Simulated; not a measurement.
# Te2Pd monolayer (2H): modes against biaxial strain in the plane of the sheet

Aim: how do the optical modes of Te2Pd monolayer (2H) shift and split under this strain?

Program: an electronic-structure code. Level of theory: DFT LDA, scalar-relativistic, plane waves, PAW; PAW set soft_1. Results are calculated unless marked as measured.

## (1) The starting structure

The cell holds 3 atoms: 1 Pd and 2 Te. Cell: a = 3.880 Å, b = 3.880 Å, c = 31.000 Å, α = 90.0°, β = 90.0°, γ = 120.0°. Vacuum lies along c. The height across the vacuum is the one that the program set for its solve, not the one typed.

## (2) A rough relaxation first

The start is far from rest, so a relaxation with loose tolerances brings it close first. The program lengthens the typed cell of 20.0 Å along the normal to 31.0 Å, as its cut-off of the electrostatics needs, and moves no atom.

Input file input.yaml:

```yaml
crystal:
  lattice:
    - [3.88, 0.0, 0.0]
    - [-1.94, 3.36018, 0.0]
    - [0.0, 0.0, 20.0]
  atoms:
    - { symbol: Pd, position: [0.333333, 0.666667, 0.5] }
    - { symbol: Te, position: [0.666667, 0.333333, 0.59] }
    - { symbol: Te, position: [0.666667, 0.333333, 0.41] }
  periodic: [true, true, false]
kpoints:
  mp_grid: { grid: [6, 6, 1] }
hamiltonian:
  xc: lda
  pseudopotentials: { kind: paw, paw: { folder: soft_1 }, xc_functional: pbe }
scf:
  occupations: { method: gaussian, width: 0.1 }
output:
  forces: true
  stress: true
  eigenvalues: true
relax:
  adjacent_minimum: "off"
  f_tol: 0.05
  max_steps: 80
  cell: { stress_2d_tol: 0.02 }
```

Command:

```sh
> dft run input.yaml --threads 4 --pin off --max-ram 16384MiB --backend cpu --events-out ev --progress --plain --runs-dir out
```

Numbers of over 12 decimals in the logs are rounded to 6 here.

What it wrote:

```text
[...]
F+E_penalty+E_count = -20499.28099988 eV   max|allowed force component| = 5.862e-4 eV/Å   (the final SCF, on the basis selected at the relaxed cell)
  cell:  # Å, volume = 376.5165 Å³
    - [3.744949, 0, 0]
    - [-1.872474, 3.243221, 0]
    - [0, 0, 31.0]
  atoms:
    - { symbol: Pd, position: [0.333333, 0.666667, 0.322581] }
    - { symbol: Te, position: [0.666667, 0.333333, 0.372811] }
    - { symbol: Te, position: [0.666667, 0.333333, 0.272350] }
[key lines of the parts left out:]
SCF converged after 7 iterations
Free energy (F): -20499.281000 eV
Fermi energy:    -4.551979 eV
P = ½ c Tr σ = 0.0011 N/m
```

Wall time 25 s (4 threads of Arm Neoverse V1, shared host); peak memory 0.66 GiB; 83 s of CPU time.

The steps of the relaxation:

```csv
step,energy less that of the first step (eV),largest force component (eV/Å),volume (Å³)
1,0.0000,2.0478,404.16
2,-0.7100,0.9414,395.58
3,-0.7465,0.9775,385.23
4,-0.8290,0.0397,383.34
5,-0.8308,0.0127,380.56
6,-0.8319,0.0038,376.27
7,-0.8318,0.0003,376.52
8*,-0.8303,0.0006,376.52
```

Relaxation steps marked * repeat the geometry before them on a plane-wave basis chosen anew for their cell, so energy and pressure can jump there.

The run keeps the 12 symmetry operations that it works with, so distortions that break them were not tested.

```csv
cell as run,before,after,change
a (Å),3.880,3.745,-3.5 %
b (Å),3.880,3.745,-3.5 %
```

The atoms that moved most (Å, along periodic axes as changes of fractional coordinates times the final cell, across vacuum about the mean position):

```csv
atom,dx,dy,dz,length
Te2,0.000,0.000,-0.243,0.243
Te3,0.000,0.000,0.243,0.243
```

Final coordinates:

```cif
data_structure
_symmetry_space_group_name_H-M 'P 1'
_symmetry_Int_Tables_number 1
_cell_length_a 3.7449
_cell_length_b 3.7449
_cell_length_c 31.0000
_cell_angle_alpha 90.000
_cell_angle_beta 90.000
_cell_angle_gamma 120.000
_cell_volume 376.52
loop_
_atom_site_label
_atom_site_type_symbol
_atom_site_fract_x
_atom_site_fract_y
_atom_site_fract_z
_atom_site_occupancy
Pd1 Pd 0.33333 0.66667 0.32258 1
Te2 Te 0.66667 0.33333 0.37281 1
Te3 Te 0.66667 0.33333 0.27235 1
```

This step gave:

```
gap on the k-mesh : 0 eV
area per atom     : 4.049 Å²
```

The relaxation ends with a largest force component of 5.9e-4 eV/Å.

## (3) Bringing the structure to rest

Harmonic phonons are second derivatives at a point where the forces vanish, and they are wanted at zero stress, so atoms and cell are relaxed first.

Input file input.yaml:

```yaml
crystal:
  lattice:
    - [3.7449485536, 0.0, 0.0]
    - [-1.8724742768, 3.2432205833, 0.0]
    - [0.0, 0.0, 31.0]
  atoms:
    - { symbol: Pd, position: [0.3333333333, 0.6666666667, 0.3225806452] }
    - { symbol: Te, position: [0.6666666667, 0.3333333333, 0.3728108061] }
    - { symbol: Te, position: [0.6666666667, 0.3333333333, 0.2723504842] }
  periodic: [true, true, false]
kpoints:
  mp_grid: { grid: [15, 15, 1] }
hamiltonian:
  xc: lda
  pseudopotentials: { kind: paw, paw: { folder: soft_1 }, xc_functional: pbe }
scf:
  occupations: { method: gaussian, width: 0.1 }
output:
  forces: true
  stress: true
  eigenvalues: true
  write_density: true
  write_potential: true
  elf: true
  volumetric_format: npy
relax:
  adjacent_minimum: "off"
  f_tol: 0.005
  max_steps: 80
  cell: { stress_2d_tol: 0.02 }
```

What it wrote:

```text
[...]
Crystal: 3 atoms, lattice volume = 376.517 Å³
Basis set: ecut = 420 eV, 7387 PW (Γ)
Bands: 30, of which v1, the nominal top of the filled ones, is band 25 counted from 1 (24 counted from 0)
Symmetry: 12 space group operations
[...]
k-points: 27 of 225 (time reversal used)
[...]
SCF iter   1: F=—  HF=-20502.278218 eV  |F-HF|=—  |Δ(HF+E_count)|=         —  Δρ=6.17e-2  dr2=2.22e1  ethr=3.10e-3  ⟨swp⟩=17.2  Hψ=6206  notcnv=0
[...]
SCF iter  11: F=-20499.280543 eV  HF=-20499.280543 eV  |F-HF|=2.26e-10  |Δ(HF+E_count)|=  1.53e-10  Δρ=3.53e-7  dr2=4.50e-10  ethr=1.89e-11  ⟨swp⟩=10.5  Hψ=6317  notcnv=0
SCF 1 converged in 11 iterations: F = -20499.280543 eV  dr2 = 4.50e-10
[...]
relax step   1: F+E_penalty+E_count = -20499.28054303 eV  Δ(F+E_penalty+E_count) = +0.000e0 eV  max|allowed force component| = 2.029e-2 eV/Å  Δτ_max = 0.0000 Å  P = -0.030 N/m  Ω = 376.517 Å³  fix = [c, alpha, beta]  reactions: c +0.000 N/m  (11 SCF iters, dr2 threshold 1.00e-7 eV, accepted)
Crystal: 3 atoms, lattice volume = 376.732 Å³
Basis set: ecut = 420 eV, 7399 PW (Γ)
[...]
SCF iter   6: F=-20499.280460 eV  HF=-20499.280460 eV  |F-HF|=3.68e-9  |Δ(HF+E_count)|=   3.76e-7  Δρ=4.96e-7  dr2=2.62e-9  ethr=5.15e-11  ⟨swp⟩=20.1  Hψ=8125  notcnv=0
SCF 2 converged in 6 iterations: F = -20499.280460 eV  dr2 = 2.62e-9
[...]
relax step   2: F+E_penalty+E_count = -20499.28045954 eV  Δ(F+E_penalty+E_count) = +8.349e-5 eV  max|allowed force component| = 3.550e-2 eV/Å  Δτ_max = 0.0061 Å  P = +0.131 N/m  Ω = 376.732 Å³  energy of the carried Pulay correction = -1.328e-5 eV  fix = [c, alpha, beta]  (6 SCF iters, dr2 threshold 2.57e-8 eV, rejected (line search))
Crystal: 3 atoms, lattice volume = 376.821 Å³
[...]
SCF iter   8: F=-20499.280580 eV  HF=-20499.280580 eV  |F-HF|=9.09e-11  |Δ(HF+E_count)|=  4.73e-11  Δρ=1.34e-8  dr2=1.06e-12  ethr=1.00e-12  ⟨swp⟩=12.5  Hψ=5981  notcnv=0
SCF 3 converged in 8 iterations: F = -20499.280580 eV  dr2 = 1.06e-12
relax step   3: F+E_penalty+E_count = -20499.28057984 eV  Δ(F+E_penalty+E_count) = -3.681e-5 eV  max|allowed force component| = 6.229e-4 eV/Å  Δτ_max = 0.0030 Å  P = +0.019 N/m  Ω = 376.821 Å³  energy of the carried Pulay correction = -1.881e-5 eV  fix = [c, alpha, beta]  reactions: c +0.000 N/m  (8 SCF iters, accepted)
[...]
SCF iter   7: F=-20499.280593 eV  HF=-20499.280593 eV  |F-HF|=4.38e-9  |Δ(HF+E_count)|=   6.64e-9  Δρ=1.80e-8  dr2=1.03e-12  ethr=1.00e-12  ⟨swp⟩=16.1  Hψ=6880  notcnv=0
SCF 4 converged in 7 iterations: F = -20499.280593 eV  dr2 = 1.03e-12
relax step   4: F+E_penalty+E_count = -20499.28059342 eV  Δ(F+E_penalty+E_count) = -1.359e-5 eV  max|allowed force component| = 6.205e-4 eV/Å  Δτ_max = 0.0000 Å  P = +0.019 N/m  Ω = 376.821 Å³  fix = [c, alpha, beta]  reactions: c +0.000 N/m  stress off target by 1.94e-2 N/m on what of the cell is left free  SCF on the basis re-selected at this cell (its energy is not comparable with the rows above)  (7 SCF iters)
basis re-selected at this cell: Δ(F+E_penalty+E_count) = -1.359e-5 eV, ΔP = +0.000 N/m vs the last step (what re-selecting the basis moved, of the pressure what is left beyond the Pulay correction that the steps carried, after the strain that the cell walked since its last selection, with what the two solves' SCF thresholds leave and, on support functions, any second-order correction that the steps lacked; it is no m [...]
WARN: The output density's exchange-correlation potential varies sharply where the density is thin. Do not read a vacuum level from v_tot or v_xc, or from such a field of the output density. On a cell that repeats whose density bears no net charge and no dipole along the vacuum's axis use v_es (v_loc + v_h of the components); under efield.dipole_correction with no amplitude use v_es + v_field, which holds any externa [...]
SCF converged after 7 iterations
Free energy (F): -20499.280593 eV
[...]
Internal energy: -20499.263790 eV  (E = F + TS)
E sigma→0 (E₀):  -20499.272192 eV
Entropy (-TS):   -0.016803 eV (-5.601 meV/atom)
Fermi energy:    -4.525222 eV
[...]
--- Forces (eV/Å), atoms counted from 1 ---
  atom   1  Pd     0.00000000     0.00000000     0.00000000
  atom   2  Te     0.00000000     0.00000000     0.00062051
  atom   3  Te     0.00000000     0.00000000    -0.00062051
  max |Σ_I F_I| component: 3.70e-17 eV/Å
--- 2D stress c σ (N/m, compression-positive) ---
        0.019427       0.000000       0.000000
       -0.000000       0.019427       0.000000
        0.000000       0.000000       0.000000
  P = ½ c Tr σ = 0.0194 N/m
--- Band table (eV; the first three rows and the last of 27) ---
  k-point 0: bands = [... 21 lower, -7.1728, -5.8404, -3.3162, -3.3162, -3.1580, -3.1580, -0.9750 (-0.9753°), -0.3751, ... 1 higher]
  k-point 1: bands = [... 21 lower, -7.1938, -5.7680, -3.6940, -3.4559, -3.4536, -3.1586, -0.8305 (-0.8309°), -0.3068, ... 1 higher]
  k-point 2: bands = [... 21 lower, -7.2685, -5.5983, -4.4593, -4.1038, -3.8117, -3.1609, -0.5988 (-0.5994°), -0.1175, ... 1 higher]
  k-point 26: bands = [... 21 lower, -7.8570, -7.7745, -7.5900, -5.8543, -4.9073, -3.0298, -0.5806, -0.3373, ... 1 higher]
  ° read free of the cell's end (the report's vacuum.weakly_bound_levels)
--- Relaxed structure (3 steps of the walk, 2 accepted, 1 SCFs on fresh bases) ---
[...]
cell:  # Å, volume = 376.8211 Å³
    - [3.746463, 0.0, 0.0]
    - [-1.873231, 3.244532, 0.0]
    - [0.0, 0.0, 31.0]
  atoms:
    - { symbol: Pd, position: [0.333333, 0.666667, 0.322581] }
    - { symbol: Te, position: [0.666667, 0.333333, 0.372714] }
    - { symbol: Te, position: [0.666667, 0.333333, 0.272447] }
```

Wall time 50 s (4 threads); peak memory 0.76 GiB; 3.2 min of CPU time.

Little changed from the start: no atom moved by 0.005 Å and no cell edge by 0.1 %.

This step gave:

| Item | Value |
| --- | --- |
| area per atom | 4.052 Å² |

ELF in the ac plane at fractional y = 0.333, with atoms of Te within 0.2 Å of it. It is the smooth field of the valence electrons, not physical close to the nuclei.

Values, 24 rows by 14 columns, each cell a mean:
```
0.00 0.00 0.00 0.00 0.00 0.00 0.00 0.00 0.00 0.00 0.00 0.00 0.00 0.00
0.00 0.00 0.00 0.00 0.00 0.00 0.00 0.00 0.00 0.00 0.00 0.00 0.00 0.00
0.00 0.00 0.00 0.00 0.00 0.00 0.00 0.00 0.00 0.00 0.00 0.00 0.00 0.00
0.00 0.00 0.00 0.00 0.00 0.00 0.00 0.00 0.00 0.00 0.00 0.00 0.00 0.00
0.00 0.00 0.00 0.00 0.00 0.00 0.00 0.00 0.00 0.00 0.00 0.00 0.00 0.00
0.00 0.00 0.00 0.00 0.00 0.00 0.00 0.00 0.00 0.00 0.00 0.00 0.00 0.00
0.00 0.00 0.00 0.00 0.00 0.00 0.00 0.00 0.00 0.00 0.00 0.00 0.00 0.00
0.00 0.00 0.00 0.00 0.00 0.00 0.00 0.00 0.00 0.00 0.00 0.00 0.00 0.00
0.00 0.00 0.00 0.00 0.00 0.00 0.00 0.00 0.00 0.00 0.00 0.00 0.00 0.00
0.00 0.00 0.00 0.00 0.00 0.00 0.00 0.00 0.00 0.00 0.00 0.00 0.00 0.00
0.00 0.00 0.00 0.00 0.00 0.00 0.00 0.00 0.00 0.00 0.00 0.00 0.00 0.00
0.00 0.00 0.00 0.00 0.00 0.00 0.00 0.00 0.00 0.00 0.00 0.00 0.00 0.00
0.01 0.00 0.00 0.00 0.01 0.01 0.02 0.03 0.04 0.05 0.05 0.04 0.03 0.02
0.15 0.06 0.03 0.04 0.11 0.25 0.40 0.49 0.55 0.57 0.57 0.52 0.44 0.32
0.51 0.27 0.14 0.20 0.42 0.60 0.59 0.50 0.37 0.33 0.34 0.45 0.56 0.61
0.39 0.29 0.23 0.26 0.35 0.43 0.43 0.36 0.27 0.23 0.24 0.32 0.41 0.45
0.28 0.25 0.25 0.26 0.27 0.32 0.36 0.37 0.35 0.33 0.34 0.36 0.37 0.34
0.53 0.33 0.19 0.26 0.46 0.57 0.49 0.34 0.17 0.12 0.14 0.27 0.44 0.55
0.30 0.12 0.05 0.09 0.22 0.44 0.60 0.66 0.68 0.68 0.68 0.67 0.63 0.53
0.03 0.01 0.01 0.01 0.02 0.04 0.08 0.12 0.15 0.17 0.16 0.14 0.10 0.06
0.00 0.00 0.00 0.00 0.00 0.00 0.00 0.00 0.00 0.00 0.00 0.00 0.00 0.00
0.00 0.00 0.00 0.00 0.00 0.00 0.00 0.00 0.00 0.00 0.00 0.00 0.00 0.00
0.00 0.00 0.00 0.00 0.00 0.00 0.00 0.00 0.00 0.00 0.00 0.00 0.00 0.00
0.00 0.00 0.00 0.00 0.00 0.00 0.00 0.00 0.00 0.00 0.00 0.00 0.00 0.00
```
Columns run along a (3.7 Å), rows up along c (31.0 Å). Atoms in or near the plane, at fractional coordinates: Te at (0.67, 0.37), Te at (0.67, 0.27).

Electrostatic potential energy in the ac plane at fractional y = 0.333, with atoms of Te within 0.2 Å of it. With pseudopotentials it is smooth inside the atoms' cores, unlike the true potential.

Values in eV, 24 rows by 14 columns, each cell a mean:
```
  0   0   0   0   0   0   0   0   0   0   0   0   0   0
  0   0   0   0   0   0   0   0   0   0   0   0   0   0
  0   0   0   0   0   0   0   0   0   0   0   0   0   0
  0   0   0   0   0   0   0   0   0   0   0   0   0   0
  0   0   0   0   0   0   0   0   0   0   0   0   0   0
  0   0   0   0   0   0   0   0   0   0   0   0   0   0
  0   0   0   0   0   0   0   0   0   0   0   0   0   0
  0   0   0   0   0   0   0   0   0   0   0   0   0   0
  0   0   0   0   0   0   0   0   0   0   0   0   0   0
  0   0   0   0   0   0   0   0   0   0   0   0   0   0
  0   0   0   0   0   0   0   0   0   0   0   0   0   0
  0   0   0   0   0   0   0   0   0   0   0   0   0   0
  0   0   0   0   0   0   0   0   0   0   0   0   0   0
  0   0   0   0   0  -1  -1  -1  -2  -2  -2  -1  -1  -1
 -4  -2  -1  -2  -3  -8 -17 -22 -18 -15 -16 -21 -20 -12
 -6  -4  -4  -4  -5  -8 -17 -22 -18 -16 -17 -21 -19 -12
 -5  -6  -7  -6  -6  -6  -9 -13 -16 -17 -16 -14 -10  -6
 -6  -3  -2  -2  -5 -11 -25 -28 -16  -9 -11 -25 -28 -17
 -1  -1  -1  -1  -1  -2  -3  -5  -8  -8  -8  -6  -4  -2
  0   0   0   0   0   0   0   0   0   0   0   0   0   0
  0   0   0   0   0   0   0   0   0   0   0   0   0   0
  0   0   0   0   0   0   0   0   0   0   0   0   0   0
  0   0   0   0   0   0   0   0   0   0   0   0   0   0
  0   0   0   0   0   0   0   0   0   0   0   0   0   0
```
Columns run along a (3.7 Å; values clipped at the 3rd and 97th percentile), rows up along c (31.0 Å). Atoms in or near the plane, at fractional coordinates: Te at (0.67, 0.37), Te at (0.67, 0.27).

Valence density in the ac plane at fractional y = 0.333, with atoms of Te within 0.2 Å of it. It is the smooth field of the valence electrons, not physical close to the nuclei.

Ten steps, logarithmic in the rise over the least value, from '0' (0 e/Å³) to '9' (10 e/Å³), each cell a mean:
```
00000000000000
00000000000000
00000000000000
00000000000000
00000000000000
00000000000000
00000000000000
00000000000000
00000000000000
00000000000000
00000000000000
00000000000000
00000000000000
00000000011000
21111246888643
22222345788643
22332233454432
21112347999753
00000112222211
00000000000000
00000000000000
00000000000000
00000000000000
00000000000000
```
Columns run along a (3.7 Å), rows up along c (31.0 Å). Atoms in or near the plane, at fractional coordinates: Te at (0.67, 0.37), Te at (0.67, 0.27).

## (4) Tight relaxation

Phonons need small forces and stress, so the relaxation is finished with tight tolerances on 15×15×1 k points.

input.yaml, the sections that differ from step 3:

```yaml
crystal:
  lattice:
    - [3.7464627595, 0.0, 0.0]
    - [-1.8732313797, 3.244531924, 0.0]
    - [0.0, 0.0, 31.0]
  atoms:
    - { symbol: Pd, position: [0.3333333333, 0.6666666667, 0.3225806452] }
    - { symbol: Te, position: [0.6666666667, 0.3333333333, 0.3727144473] }
    - { symbol: Te, position: [0.6666666667, 0.3333333333, 0.272446843] }
  periodic: [true, true, false]
scf:
  occupations: { method: methfessel_paxton, width: 0.2 }
relax:
  adjacent_minimum: "off"
  f_tol: 0.001
  max_steps: 60
  cell: { stress_2d_tol: 0.002 }
# kpoints, hamiltonian, output: as in step 3
```

What it wrote:

```text
[...]
Crystal: 3 atoms, lattice volume = 376.821 Å³
Basis set: ecut = 420 eV, 7399 PW (Γ)
Bands: 30, of which v1, the nominal top of the filled ones, is band 25 counted from 1 (24 counted from 0)
Symmetry: 12 space group operations
[...]
k-points: 27 of 225 (time reversal used)
[...]
° read free of the cell's end (the report's vacuum.weakly_bound_levels)
--- Relaxed structure (5 steps of the walk, 5 accepted, 1 SCFs on fresh bases) ---
[...]
cell:  # Å, volume = 377.6093 Å³
    - [3.750379, -2.8897676606336305e-11, 0]
    - [-1.875190, 3.247924, 0]
    - [0, 0, 31.0]
  atoms:
    - { symbol: Pd, position: [0.333333, 0.666667, 0.322581] }
    - { symbol: Te, position: [0.666667, 0.333333, 0.372608] }
    - { symbol: Te, position: [0.666667, 0.333333, 0.272553] }
[key lines of the parts left out:]
SCF converged after 8 iterations
Free energy (F): -20499.276199 eV
Fermi energy:    -4.515432 eV
P = ½ c Tr σ = 0.0009 N/m
```

It took 68 s on 4 threads; peak memory 0.77 GiB.

The steps of the relaxation:

```csv
step,energy less that of the first step (eV),largest force component (eV/Å),volume (Å³)
1,0.0000,0.0098,376.82
2,0.0000,0.0165,377.20
3,0.0000,0.0027,377.31
4,0.0000,0.0005,377.51
5,0.0000,0.0000,377.61
6*,0.0000,0.0000,377.61
```

Relaxation steps marked * repeat the geometry before them on a plane-wave basis chosen anew for their cell, so energy and pressure can jump there.

The run keeps the 12 symmetry operations that it works with, so distortions that break them were not tested.

```csv
cell as run,before,after,change
a (Å),3.746,3.750,+0.1 %
b (Å),3.746,3.750,+0.1 %
```

The relaxed structure:

```
Pd Te
1.0
     3.75038    0.00000    0.00000
    -1.87519    3.24792    0.00000
     0.00000    0.00000   31.00000
Pd Te
1 2
Direct
  0.33333 0.66667 0.32258
  0.66667 0.33333 0.37261
  0.66667 0.33333 0.27255
```

Numbers from this step:

- area per atom: 4.06 Å²

ELF in the ac plane at fractional y = 0.333, with atoms of Te within 0.2 Å of it. It is the smooth field of the valence electrons, not physical close to the nuclei.

Ten even steps from '0' (0.00) to '9' (0.68), each cell a mean:
```
00000000000000
00000000000000
00000000000000
00000000000000
00000000000000
00000000000000
00000000000000
00000000000000
00000000000000
00000000000000
00000000000000
00000000000000
00000000000000
20001357888764
74126887545689
54335665333466
43333455545555
74236875212368
41013689999997
00000011222110
00000000000000
00000000000000
00000000000000
00000000000000
```
Columns run along a (3.8 Å), rows up along c (31.0 Å). Atoms in or near the plane, at fractional coordinates: Te at (0.67, 0.37), Te at (0.67, 0.27).

Electrostatic potential energy in the ac plane at fractional y = 0.333, with atoms of Te within 0.2 Å of it. With pseudopotentials it is smooth inside the atoms' cores, unlike the true potential.

Ten even steps from '_' (-28 eV) to '@' (0 eV), each cell a mean:
```
@@@@@@@@@@@@@@@@@@@@@@@@@@@@
@@@@@@@@@@@@@@@@@@@@@@@@@@@@
@@@@@@@@@@@@@@@@@@@@@@@@@@@@
@@@@@@@@@@@@@@@@@@@@@@@@@@@@
@@@@@@@@@@@@@@@@@@@@@@@@@@@@
@@@@@@@@@@@@@@@@@@@@@@@@@@@@
@@@@@@@@@@@@@@@@@@@@@@@@@@@@
@@@@@@@@@@@@@@@@@@@@@@@@@@@@
@@@@@@@@@@@@@@@@@@@@@@@@@@@@
@@@@@@@@@@@@@@@@@@@@@@@@@@@@
@@@@@@@@@@@@@@@@@@@@@@@@@@@@
@@@@@@@@@@@@@@@@@@@@@@@@@@@@
@@@@@@@@@@@@@@@@@@@@@@@@@@@@
@@@@@@@@@@@@@@@@@@@@@@@@@@@@
%%@@@@@@%%##--::--====::--++
%%%%%%%%%%##==::--====::--++
%%######%%##**++==--==++**##
##%%@@@@%%**..__==**++..__==
@@@@@@@@@@@@%%%%########%%@@
@@@@@@@@@@@@@@@@@@@@@@@@@@@@
@@@@@@@@@@@@@@@@@@@@@@@@@@@@
@@@@@@@@@@@@@@@@@@@@@@@@@@@@
@@@@@@@@@@@@@@@@@@@@@@@@@@@@
@@@@@@@@@@@@@@@@@@@@@@@@@@@@
```
Columns run along a (3.8 Å; values clipped at the 3rd and 97th percentile), rows up along c (31.0 Å). Atoms in or near the plane, at fractional coordinates: Te at (0.67, 0.37), Te at (0.67, 0.27).

Valence density in the ac plane at fractional y = 0.333, with atoms of Te within 0.2 Å of it. It is the smooth field of the valence electrons, not physical close to the nuclei.

Values in e/Å³, 24 rows by 14 columns, each cell a mean:
```
 0  0  0  0  0  0  0  0  0  0  0  0  0  0
 0  0  0  0  0  0  0  0  0  0  0  0  0  0
 0  0  0  0  0  0  0  0  0  0  0  0  0  0
 0  0  0  0  0  0  0  0  0  0  0  0  0  0
 0  0  0  0  0  0  0  0  0  0  0  0  0  0
 0  0  0  0  0  0  0  0  0  0  0  0  0  0
 0  0  0  0  0  0  0  0  0  0  0  0  0  0
 0  0  0  0  0  0  0  0  0  0  0  0  0  0
 0  0  0  0  0  0  0  0  0  0  0  0  0  0
 0  0  0  0  0  0  0  0  0  0  0  0  0  0
 0  0  0  0  0  0  0  0  0  0  0  0  0  0
 0  0  0  0  0  0  0  0  0  0  0  0  0  0
 0  0  0  0  0  0  0  0  0  0  0  0  0  0
 0  0  0  0  0  0  0  0  0  0  0  0  0  0
 0  0  0  0  0  0  1  2  4  6  5  2  1  0
 0  0  0  0  0  0  1  1  4  5  5  2  1  0
 0  0  0  0  0  0  0  0  1  1  1  1  0  0
 0  0  0  0  0  0  1  3  7 10  9  4  1  0
 0  0  0  0  0  0  0  0  0  0  0  0  0  0
 0  0  0  0  0  0  0  0  0  0  0  0  0  0
 0  0  0  0  0  0  0  0  0  0  0  0  0  0
 0  0  0  0  0  0  0  0  0  0  0  0  0  0
 0  0  0  0  0  0  0  0  0  0  0  0  0  0
 0  0  0  0  0  0  0  0  0  0  0  0  0  0
```
Columns run along a (3.8 Å), rows up along c (31.0 Å). Atoms in or near the plane, at fractional coordinates: Te at (0.67, 0.37), Te at (0.67, 0.27).

The largest force component left is 0.036 meV/Å, within the tolerances set.

[end of part 1 of 2]

[Logs are printed without paths, hosts, clocks, repeated set-up lines and the standing remarks that a program may print on its own settings, such as how far it seeks lower states.]

[Hosts, paths, dates, database ids (printed as entryN), source tags and the programs' standing remarks are cut or masked in the printed files.]
